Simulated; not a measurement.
**Photoemission of amorphous Ge**

Wanted: XPS lines and valence band of amorphous Ge, from a random start taken through short hot and cool dynamics.

Method: DFT, PBEsol, plane-wave PAW, scalar-relativistic; PAW set soft_1.

### 1. Starting point

The cell holds 42 atoms: 42 Ge. Its edges and angles: a = 10.043 Å, b = 10.043 Å, c = 10.043 Å, α = 90.0°, β = 90.0°, γ = 90.0°. How the cell was made: glass; density 5.0 g/cm³; hottest run set to 2200 K; random start, relaxed, three short dynamics runs, relaxed.

### 2. Relaxing the atoms

Random starting positions are first pushed apart, with loose settings.

input.yaml reads:

```yaml
crystal:
  lattice:
    - [10.0434948146, 0.0, 0.0]
    - [0.0, 10.0434948146, 0.0]
    - [0.0, 0.0, 10.0434948146]
  atoms:
    - { symbol: Ge, position: [0.9430561056, 0.5113275528, 0.9762437057] }
    - { symbol: Ge, position: [0.0808360239, 0.607355832, 0.3764865844] }
    - { symbol: Ge, position: [0.801901207, 0.1745278161, 0.8716352742] }
    - { symbol: Ge, position: [0.5439414008, 0.9022150797, 0.4771535238] }
    - { symbol: Ge, position: [0.4304962777, 0.7889467175, 0.9841529999] }
    - { symbol: Ge, position: [0.1776925858, 0.6088516168, 0.7048647456] }
    - { symbol: Ge, position: [0.9428036791, 0.665657417, 0.1333957555] }
    - { symbol: Ge, position: [0.4978675988, 0.493619834, 0.5002261893] }
    - { symbol: Ge, position: [0.9585822861, 0.3499373998, 0.2237711468] }
    - { symbol: Ge, position: [0.5820158006, 0.2678333903, 0.9297746953] }
    - { symbol: Ge, position: [0.1707298194, 0.2213516599, 0.9625074113] }
    - { symbol: Ge, position: [0.8842230516, 0.3822918262, 0.7394732431] }
    - { symbol: Ge, position: [0.0419680372, 0.9150572012, 0.5371708512] }
    - { symbol: Ge, position: [0.8202678035, 0.2759382576, 0.3761238132] }
    - { symbol: Ge, position: [0.3480437189, 0.9724396677, 0.4294598829] }
    - { symbol: Ge, position: [0.3950105103, 0.3073579197, 0.8070479361] }
    - { symbol: Ge, position: [0.5058931942, 0.0714182221, 0.7000873205] }
    - { symbol: Ge, position: [0.3354824998, 0.6340865264, 0.5682609351] }
    - { symbol: Ge, position: [0.6171147571, 0.0633796207, 0.225141601] }
    - { symbol: Ge, position: [0.0719045608, 0.3832978498, 0.4810084938] }
    - { symbol: Ge, position: [0.5003297121, 0.597465841, 0.9348783961] }
    - { symbol: Ge, position: [0.182980806, 0.2848126024, 0.2919408223] }
    - { symbol: Ge, position: [0.415318043, 0.9071138493, 0.81253963] }
    - { symbol: Ge, position: [0.2861330539, 0.5017994027, 0.8984547502] }
    - { symbol: Ge, position: [0.1129725553, 0.8969057816, 0.9697327317] }
    - { symbol: Ge, position: [0.084894457, 0.9398241869, 0.2414614868] }
    - { symbol: Ge, position: [0.831473167, 0.9875421296, 0.7056971046] }
    - { symbol: Ge, position: [0.6469471506, 0.7842760222, 0.6283150439] }
    - { symbol: Ge, position: [0.3709537279, 0.2817369566, 0.4790713945] }
    - { symbol: Ge, position: [0.9330184804, 0.0195824749, 0.9651408111] }
    - { symbol: Ge, position: [0.3932512466, 0.132566621, 0.0374324138] }
    - { symbol: Ge, position: [0.7521934894, 0.7461076623, 0.1235050977] }
    - { symbol: Ge, position: [0.2526701256, 0.6254983237, 0.1944535102] }
    - { symbol: Ge, position: [0.034841521, 0.1618466513, 0.8161540947] }
    - { symbol: Ge, position: [0.7424176727, 0.9273216498, 0.40176568] }
    - { symbol: Ge, position: [0.0939821685, 0.6780842948, 0.9153741692] }
    - { symbol: Ge, position: [0.9139345116, 0.7365924147, 0.5994109514] }
    - { symbol: Ge, position: [0.7921505536, 0.2781549446, 0.5828366319] }
    - { symbol: Ge, position: [0.247684403, 0.7944729461, 0.3105808548] }
    - { symbol: Ge, position: [0.6984348233, 0.5877040081, 0.6753470653] }
    - { symbol: Ge, position: [0.4364676697, 0.4981555487, 0.1070173892] }
    - { symbol: Ge, position: [0.6289978323, 0.6146811387, 0.3307842425] }
kpoints:
  mp_grid: { grid: [1, 1, 1] }
scf:
  occupations: { method: fermi_dirac, width: 0.1 }
  n_extra_bands: 27
hamiltonian:
  xc: pbesol
  pseudopotentials: { kind: paw, paw: { folder: soft_1 }, xc_functional: pbe }
output:
  forces: true
basis:
  ecutwfc: 320
relax:
  f_tol: 0.2
  max_steps: 25
```

Command:

```console
dft run input.yaml --threads 8 --pin off --max-ram 23552MiB --backend cpu --events-out ev --progress --plain --runs-dir out
```

Numbers of over 12 decimals in the logs are rounded to 6 here.

Output:

```text
Warning: basis.ecutwfc = 320 eV is below the records' recommended 420 eV, and the density's cutoff is lower with it unless basis.ecutrho_ratio is high enough to keep the records' density cutoff: compare with a run at a higher cutoff
scf.n_extra_bands = 27 over 294 filled bands (N_el = 588.0): the run solves 321 bands
Engine: dft, aarch64-unknown-linux-gnu
Pseudopotentials: kind: paw
Pseudopotential: Ge, paw, valence charge 14, recommended cutoff 420 eV (normal), soft_1/Ge.paw
Functional definition: PBEsol
  exchange = pbesol_x
  correlation = pbesol_c
Crystal: 42 atoms, lattice volume = 1013.105 Å³
Basis set: ecut = 320 eV, 13205 PW (Γ), exchange–correlation on 120×120×120 points (8 copies of the dense FFT grid, shifted against one another)
Bands: 321, of which v1, the nominal top of the filled ones, is band 294 counted from 1 (293 counted from 0)
Symmetry: 1 space group operations
Space group: P1 (ITA 1), of the structure as read, at distance tolerance 1.0e-4 Å
k-points: 1
Non-local potential: Ge, projectors of the file, l = 0: 2, l = 1: 2, l = 2: 3, l = 3: 1
PAW form: soft (Blöchl's): semilocal exchange-correlation on the pseudo side does not see the compensation charge
PAW frozen core: Ge, regenerated for the run's functional, and the local potential with it (the file was generated under x = pbe(κ = 0.804, μ = 0.219515), c = pbe(β = 0.066725))
PAW one-centre angular grid: Ge, 590 points (default); XC on 64 Gauss nodes
Initial density: superposition of atomic densities (chi_scale 0.1, normalization cell)
Initial wavefunctions: pseudopotential atomic-orbital guess
Functional: x = pbesol(κ = 0.804, μ = 0.123457), c = pbesol(β = 0.046)
SCF iter   1: F=—  HF=-178610.966975 eV  |F-HF|=—  |Δ(HF+E_count)|=         —  Δρ=2.73e-2  dr2=1.36e1  ethr=3.10e-3  ⟨swp⟩=6.0  Hψ=1173  notcnv=0
preconditioner: auto → LDOS  [metal: Δε(μ)=0.087 eV  Ē_g=20.394 eV  σ=0.100 eV  W_gap=0.21  n_scr=250 (ndim 8)  ℏωp=28.3 eV  f_vac=0.045  D(μ)=22.19/eV (n_scr^D=146)  β→1.0]
SCF iter   2: F=—  HF=-178609.083749 eV  |F-HF|=—  |Δ(HF+E_count)|=    1.88e0  Δρ=1.26e-2  dr2=2.87e0  ethr=2.31e-3  ⟨swp⟩=4.0  Hψ=730  notcnv=0
SCF iter   3: F=—  HF=-178608.298465 eV  |F-HF|=—  |Δ(HF+E_count)|=   7.85e-1  Δρ=3.71e-3  dr2=3.92e-1  ethr=4.87e-4  ⟨swp⟩=3.0  Hψ=658  notcnv=0
SCF iter   4: F=—  HF=-178608.202221 eV  |F-HF|=—  |Δ(HF+E_count)|=   9.62e-2  Δρ=1.07e-3  dr2=3.94e-2  ethr=6.66e-5  ⟨swp⟩=2.0  Hψ=611  notcnv=0
SCF iter   5: F=—  HF=-178608.197213 eV  |F-HF|=—  |Δ(HF+E_count)|=   5.01e-3  Δρ=3.69e-4  dr2=3.04e-3  ethr=6.69e-6  ⟨swp⟩=2.0  Hψ=407  notcnv=0
SCF iter   6: F=—  HF=-178608.196644 eV  |F-HF|=—  |Δ(HF+E_count)|=   5.69e-4  Δρ=1.16e-4  dr2=3.30e-4  ethr=5.16e-7  ⟨swp⟩=2.0  Hψ=614  notcnv=0
SCF iter   7: F=-178608.196583 eV  HF=-178608.196623 eV  |F-HF|=4.00e-5  |Δ(HF+E_count)|=   2.06e-5  Δρ=4.33e-5  dr2=4.61e-5  ethr=1.70e-8  ⟨swp⟩=2.0  Hψ=1226  notcnv=0
SCF 1 converged in 7 iterations: F = -178608.196583 eV  dr2 = 4.61e-5
  greatest PAW one-centre occupation: 0.998 electrons in one spin orbital (limit 2), on the Ge atom at site 20 (counted from 0), in its partial waves of l = 2
relax step   1: F+E_penalty+E_count = -178608.19658297 eV  Δ(F+E_penalty+E_count) = +0.000e0 eV  max|allowed force component| = 6.104e0 eV/Å  Δτ_max = 0.0000 Å  (7 SCF iters, dr2 threshold 1.00e-4 eV, accepted)
Initial density: handed on by an earlier stage of this run
Initial wavefunctions: those handed on with the density
iter 1 solved again at ethr=2.63e-4 eV; its pass at ethr=3.10e-3 eV (dr2=1.55e0 eV) is discarded
SCF iter   1: F=—  HF=-178621.490307 eV  |F-HF|=—  |Δ(HF+E_count)|=         —  Δρ=9.67e-3  dr2=1.54e0  ethr=2.63e-4  ⟨swp⟩=1.0  Hψ=1292  notcnv=0
preconditioner: auto → LDOS  [metal: Δε(μ)=0.032 eV  Ē_g=20.499 eV  σ=0.100 eV  W_gap=0.08  n_scr=250 (ndim 8)  ℏωp=28.3 eV  f_vac=0.050  D(μ)=22.39/eV (n_scr^D=146)  β→1.0]
SCF iter   2: F=—  HF=-178621.288602 eV  |F-HF|=—  |Δ(HF+E_count)|=   2.02e-1  Δρ=3.75e-3  dr2=2.72e-1  ethr=2.62e-4  ⟨swp⟩=2.0  Hψ=452  notcnv=0
SCF iter   3: F=—  HF=-178621.224841 eV  |F-HF|=—  |Δ(HF+E_count)|=   6.38e-2  Δρ=1.27e-3  dr2=4.77e-2  ethr=4.63e-5  ⟨swp⟩=2.0  Hψ=638  notcnv=0
SCF iter   4: F=—  HF=-178621.214765 eV  |F-HF|=—  |Δ(HF+E_count)|=   1.01e-2  Δρ=3.65e-4  dr2=4.25e-3  ethr=8.11e-6  ⟨swp⟩=2.0  Hψ=617  notcnv=0
SCF iter   5: F=—  HF=-178621.214140 eV  |F-HF|=—  |Δ(HF+E_count)|=   6.25e-4  Δρ=1.25e-4  dr2=4.16e-4  ethr=7.23e-7  ⟨swp⟩=2.0  Hψ=421  notcnv=0
SCF iter   6: F=-178621.214020 eV  HF=-178621.214061 eV  |F-HF|=4.01e-5  |Δ(HF+E_count)|=   7.98e-5  Δρ=4.36e-5  dr2=5.02e-5  ethr=1.70e-8  ⟨swp⟩=2.0  Hψ=1238  notcnv=0
SCF 2 converged in 6 iterations: F = -178621.214020 eV  dr2 = 5.02e-5
  greatest PAW one-centre occupation: 0.998 electrons in one spin orbital (limit 2), on the Ge atom at site 18 (counted from 0), in its partial waves of l = 2
relax step   2: F+E_penalty+E_count = -178621.21402046 eV  Δ(F+E_penalty+E_count) = -1.302e1 eV  max|allowed force component| = 2.820e0 eV/Å  Δτ_max = 0.1947 Å  (6 SCF iters, dr2 threshold 1.00e-4 eV, accepted)
SCF iter   1: F=—  HF=-178628.016731 eV  |F-HF|=—  |Δ(HF+E_count)|=         —  Δρ=7.67e-3  dr2=8.26e-1  ethr=2.37e-3  ⟨swp⟩=4.0  Hψ=680  notcnv=0
preconditioner: auto → LDOS  [metal: Δε(μ)=0.116 eV  Ē_g=20.513 eV  σ=0.100 eV  W_gap=0.26  n_scr=250 (ndim 8)  ℏωp=28.3 eV  f_vac=0.037  D(μ)=20.26/eV (n_scr^D=122)  β→1.0]
SCF iter   2: F=—  HF=-178627.918888 eV  |F-HF|=—  |Δ(HF+E_count)|=   9.78e-2  Δρ=2.90e-3  dr2=1.79e-1  ethr=1.40e-4  ⟨swp⟩=2.0  Hψ=500  notcnv=0
SCF iter   3: F=—  HF=-178627.878983 eV  |F-HF|=—  |Δ(HF+E_count)|=   3.99e-2  Δρ=9.55e-4  dr2=2.78e-2  ethr=3.04e-5  ⟨swp⟩=2.0  Hψ=638  notcnv=0
SCF iter   4: F=—  HF=-178627.873083 eV  |F-HF|=—  |Δ(HF+E_count)|=   5.90e-3  Δρ=2.66e-4  dr2=2.25e-3  ethr=4.72e-6  ⟨swp⟩=2.0  Hψ=421  notcnv=0
SCF iter   5: F=—  HF=-178627.872765 eV  |F-HF|=—  |Δ(HF+E_count)|=   3.17e-4  Δρ=9.49e-5  dr2=2.39e-4  ethr=3.82e-7  ⟨swp⟩=3.0  Hψ=696  notcnv=0
SCF iter   6: F=-178627.872697 eV  HF=-178627.872719 eV  |F-HF|=2.18e-5  |Δ(HF+E_count)|=   4.64e-5  Δρ=3.12e-5  dr2=2.79e-5  ethr=1.70e-8  ⟨swp⟩=2.0  Hψ=1020  notcnv=0
SCF 3 converged in 6 iterations: F = -178627.872697 eV  dr2 = 2.79e-5
relax step   3: F+E_penalty+E_count = -178627.87269711 eV  Δ(F+E_penalty+E_count) = -6.659e0 eV  max|allowed force component| = 1.724e0 eV/Å  Δτ_max = 0.1947 Å  (6 SCF iters, dr2 threshold 1.00e-4 eV, accepted)
[... from here on, the SCF cycles and remarks between the steps are left out ...]
[...]
preconditioner: auto → LDOS  [insulator: Δε(μ)=0.358 eV  Ē_g=20.739 eV  σ=0.100 eV  W_gap=0.71  n_scr=250 (ndim 8)  ℏωp=28.3 eV  f_vac=0.023  D(μ)=5.50/eV (n_scr^D=18)  ε∞_Penn≈2.9  β→1.0]
SCF iter   2: F=—  HF=-178642.037871 eV  |F-HF|=—  |Δ(HF+E_count)|=   1.22e-2  Δρ=1.32e-3  dr2=8.03e-2  ethr=3.04e-5  ⟨swp⟩=2.0  Hψ=542  notcnv=0
SCF iter   3: F=—  HF=-178642.030399 eV  |F-HF|=—  |Δ(HF+E_count)|=   7.47e-3  Δρ=7.67e-4  dr2=5.31e-2  ethr=1.37e-5  ⟨swp⟩=2.0  Hψ=621  notcnv=0
SCF iter   4: F=—  HF=-178642.023267 eV  |F-HF|=—  |Δ(HF+E_count)|=   7.13e-3  Δρ=3.38e-4  dr2=6.61e-3  ethr=9.03e-6  ⟨swp⟩=2.0  Hψ=364  notcnv=0
SCF iter   5: F=—  HF=-178642.022012 eV  |F-HF|=—  |Δ(HF+E_count)|=   1.26e-3  Δρ=8.80e-5  dr2=4.43e-4  ethr=1.12e-6  ⟨swp⟩=2.0  Hψ=381  notcnv=0
SCF iter   6: F=—  HF=-178642.021951 eV  |F-HF|=—  |Δ(HF+E_count)|=   6.09e-5  Δρ=2.64e-5  dr2=3.17e-5  ethr=7.54e-8  ⟨swp⟩=2.0  Hψ=402  notcnv=0
SCF iter   7: F=—  HF=-178642.021902 eV  |F-HF|=—  |Δ(HF+E_count)|=   4.90e-5  Δρ=8.78e-6  dr2=2.27e-6  ethr=5.38e-9  ⟨swp⟩=2.0  Hψ=379  notcnv=0
SCF iter   8: F=—  HF=-178642.021902 eV  |F-HF|=—  |Δ(HF+E_count)|=   2.14e-7  Δρ=2.65e-6  dr2=1.28e-7  ethr=3.86e-10  ⟨swp⟩=2.0  Hψ=404  notcnv=0
SCF iter   9: F=-178642.021902 eV  HF=-178642.021902 eV  |F-HF|=6.43e-9  |Δ(HF+E_count)|=   1.17e-8  Δρ=9.81e-7  dr2=1.29e-8  ethr=1.70e-11  ⟨swp⟩=3.0  Hψ=908  notcnv=0
SCF 21 converged in 9 iterations: F = -178642.021902 eV  dr2 = 1.29e-8
relax step  21: F+E_penalty+E_count = -178642.02190189 eV  Δ(F+E_penalty+E_count) = -1.184e-1 eV  max|allowed force component| = 1.302e-1 eV/Å  Δτ_max = 0.1951 Å  (9 SCF iters, accepted)
SCF converged after 9 iterations
Free energy (F): -178642.021902 eV
Harris-Foulkes:  -178642.021902 eV  (|F-HF|=6.43e-9)
Internal energy: -178641.820729 eV  (E = F + TS)
E sigma→0 (E₀):  -178641.921316 eV
Entropy (-TS):   -0.201173 eV (-4.790 meV/atom)
Fermi energy:    7.570470 eV
--- Per-component energies (eV) ---
  E_band       = -6840.719752
  E_kinetic    = 3791.640517
  E_local      = -93887.779308  (includes V_loc(G=0)·N_el)
  E_nonlocal   = 9109.156003
  E_hartree    = 44440.720831
  E_xc         = -2961.628045
  E_vxc        = -2698.430028  (∫ρ·V_xc dr)
  E_paw        = -82716.955491  (= ΣΔE_a)
  E_vpaw       = -12036.752849  (= ΣTr[D̂ρ^β])
  E_aug_tail   = 0.004141  (compensation charges beyond the density's cutoff)
  E_ewald      = -56455.532764
  E_core_change = 38.553387  (= ΣΔE_core)
  E_smearing   = -0.201173  (= −TS)
  E_closure    = -0.000000  (closes the sum)
  Σ components = -178642.021902   (vs F -178642.021902, Δ=0.00e0)
--- Forces (eV/Å), atoms counted from 1 ---
  atom   1  Ge     0.00020227     0.05257853    -0.01352147
  atom   2  Ge    -0.01666596     0.03048317     0.05021325
  atom   3  Ge     0.00299267    -0.00178142     0.07681885
  atom   4  Ge    -0.02693784     0.04044305     0.00649207
  atom   5  Ge     0.07330668     0.01115106     0.07441557
  atom   6  Ge    -0.03178040    -0.01071771     0.02736322
  atom   7  Ge    -0.01696190    -0.09907753     0.02913873
  atom   8  Ge     0.03483436    -0.00884909    -0.04718950
  atom   9  Ge    -0.04399411    -0.00153571    -0.03244210
  atom  10  Ge    -0.03579928     0.02690292    -0.02287811
  atom  11  Ge     0.03964834    -0.06025110    -0.06593192
  atom  12  Ge     0.10761835     0.01770475     0.05509835
  atom  13  Ge     0.07322082     0.07022318     0.08275549
  atom  14  Ge     0.03226009    -0.01018607    -0.05323926
  atom  15  Ge     0.01016264    -0.01600718     0.03565970
  atom  16  Ge    -0.04105745    -0.01499613     0.00542392
  atom  17  Ge    -0.10262468    -0.04182433    -0.12271996
  atom  18  Ge     0.06051703    -0.08586609     0.01824192
  atom  19  Ge     0.03098013    -0.01531071    -0.03266861
  atom  20  Ge    -0.00181316     0.04662543    -0.04500365
  atom  21  Ge    -0.06616116    -0.08011755    -0.05604173
  atom  22  Ge    -0.00137975    -0.03709992     0.00058275
  atom  23  Ge    -0.04715912     0.05717446     0.01119727
  atom  24  Ge    -0.00517060    -0.02728836     0.01887579
  atom  25  Ge     0.00648142    -0.00472524    -0.03174394
  atom  26  Ge    -0.05430287     0.00309723    -0.03597204
  atom  27  Ge    -0.04630949    -0.09582251     0.01433661
  atom  28  Ge    -0.00103205     0.02741207    -0.01790155
  atom  29  Ge    -0.00081237     0.00166993    -0.01617018
  atom  30  Ge    -0.05160024     0.02113132     0.04795197
  atom  31  Ge    -0.01737536    -0.01639137     0.02824456
  atom  32  Ge    -0.00408141     0.03909393     0.04341684
  atom  33  Ge     0.06024147     0.00432532     0.05414651
  atom  34  Ge     0.02520460    -0.04822923     0.03910999
  atom  35  Ge     0.01440767     0.13016214    -0.00671268
  atom  36  Ge     0.09032991     0.07272117    -0.03401558
  atom  37  Ge    -0.02463015     0.05193970    -0.04975991
  atom  38  Ge    -0.03536039     0.04033739    -0.02434571
  atom  39  Ge     0.06313753    -0.06389077     0.02036081
  atom  40  Ge    -0.02315383     0.02241605    -0.03263876
  atom  41  Ge    -0.01596236    -0.00866768     0.05117549
  atom  42  Ge    -0.01342514    -0.01895401    -0.05012794
  max |Σ_I F_I| component: 5.08e-6 eV/Å
--- Relaxed structure (21 steps of the walk, 21 accepted, 0 SCFs on fresh bases) ---
  F+E_penalty+E_count = -178642.02190189 eV   max|allowed force component| = 1.302e-1 eV/Å
  atoms:
    - { symbol: Ge, position: [1.001249, 0.401552, 1.014947] }
    - { symbol: Ge, position: [0.042568, 0.559909, 0.353324] }
    - { symbol: Ge, position: [0.763689, 0.197356, 0.861310] }
    - { symbol: Ge, position: [0.623536, 0.760463, 0.422273] }
    - { symbol: Ge, position: [0.390005, 0.932442, 0.984712] }
    - { symbol: Ge, position: [0.135791, 0.603099, 0.709855] }
    - { symbol: Ge, position: [0.815266, 0.624763, 0.218223] }
    - { symbol: Ge, position: [0.480062, 0.492510, 0.580721] }
    - { symbol: Ge, position: [0.972196, 0.296990, 0.263305] }
    - { symbol: Ge, position: [0.649555, 0.309356, 1.051646] }
    - { symbol: Ge, position: [0.147701, 0.202683, 0.982900] }
    - { symbol: Ge, position: [0.931306, 0.381295, 0.741256] }
    - { symbol: Ge, position: [0.028710, 0.993038, 0.522695] }
    - { symbol: Ge, position: [0.724524, 0.275913, 0.318250] }
    - { symbol: Ge, position: [0.404627, 1.024741, 0.462273] }
    - { symbol: Ge, position: [0.311241, 0.317096, 0.799110] }
    - { symbol: Ge, position: [0.588001, 0.073855, 0.656412] }
    - { symbol: Ge, position: [0.344363, 0.718235, 0.556419] }
    - { symbol: Ge, position: [0.589568, 0.050490, 0.269499] }
    - { symbol: Ge, position: [0.056776, 0.314842, 0.518484] }
    - { symbol: Ge, position: [0.605560, 0.596286, 1.019500] }
    - { symbol: Ge, position: [0.302111, 0.267246, 0.221397] }
    - { symbol: Ge, position: [0.380134, 0.916200, 0.719128] }
    - { symbol: Ge, position: [0.348759, 0.577535, 0.871563] }
    - { symbol: Ge, position: [0.082865, 0.924056, 0.986392] }
    - { symbol: Ge, position: [0.022883, 1.026487, 0.254677] }
    - { symbol: Ge, position: [0.817092, 0.961567, 0.666877] }
    - { symbol: Ge, position: [0.754698, 0.716819, 0.627391] }
    - { symbol: Ge, position: [0.324631, 0.278763, 0.539961] }
    - { symbol: Ge, position: [0.841729, -0.038447, 0.920868] }
    - { symbol: Ge, position: [0.429693, 0.191975, -0.015685] }
    - { symbol: Ge, position: [0.637944, 0.870027, 0.036444] }
    - { symbol: Ge, position: [0.225547, 0.676974, 0.223936] }
    - { symbol: Ge, position: [0.151839, 0.041404, 0.743864] }
    - { symbol: Ge, position: [0.793116, 0.893550, 0.271470] }
    - { symbol: Ge, position: [0.094225, 0.650812, 0.988247] }
    - { symbol: Ge, position: [1.007992, 0.732813, 0.539502] }
    - { symbol: Ge, position: [0.709078, 0.296060, 0.586687] }
    - { symbol: Ge, position: [0.278395, 0.933881, 0.242090] }
    - { symbol: Ge, position: [0.682348, 0.516070, 0.766108] }
    - { symbol: Ge, position: [0.404429, 0.501197, 0.186728] }
    - { symbol: Ge, position: [0.606075, 0.517228, 0.341124] }
```

The job ended after 57 s (8 threads of Arm Neoverse V1, shared host; peak memory 0.99 GiB).

Relaxation path:

```csv
step,energy less that of the first step (eV),largest force component (eV/Å)
1,0.0000,6.1044
2,-13.0174,2.8198
3,-19.6761,1.7245
4,-23.3223,1.0010
5,-25.6270,0.8150
6,-26.9422,0.5293
7,-28.0629,0.3761
8,-28.8091,0.3523
9,-29.4679,0.3716
10,-30.0480,0.2912
11,-30.7416,0.2407
12,-31.3391,0.2335
13,-31.8696,0.2266
14,-32.3313,0.2573
15,-32.6569,0.3048
16,-32.8971,0.2742
17,-33.1339,0.2066
18,-33.3493,0.1220
19,-33.5527,0.1286
20,-33.7069,0.1679
21,-33.8253,0.1302
```

The atoms that moved most (Å):

```csv
atom,dx,dy,dz,length
Ge32,-1.147,1.245,-0.874,1.905
Ge34,1.175,-1.210,-0.726,1.836
Ge4,0.799,-1.424,-0.551,1.723
Ge7,-1.281,-0.411,0.852,1.592
Ge39,0.308,1.400,-0.688,1.590
Ge5,-0.407,1.441,0.006,1.497
Ge10,0.678,0.417,1.224,1.460
Ge35,0.509,-0.339,-1.309,1.445
```

Numbers from this step:

- free energy: -178642.0219 eV
- energy at zero smearing: -178641.9213 eV
- smearing term TS: 0.2012 eV
- Fermi energy: 7.570 eV
- gap by band count: 0.3586 eV
- symmetry operations: 1

The relaxation ends 805 meV an atom lower, with a largest force component of 0.13 eV/Å.

(Part 1 of 6 ends here.)

[Logs are printed without paths, hosts, clocks, repeated set-up lines and the standing remarks that a program may print on its own settings, such as how far it seeks lower states.]

[Hosts, paths, dates, database ids (printed as entryN), source tags and the programs' standing remarks are cut or masked in the printed files.]

[Maps of the electrostatic potential energy from the program leave out the sawtooth potential of an applied field or a dipole correction, so their vacuum need not be flat; work functions include it.]
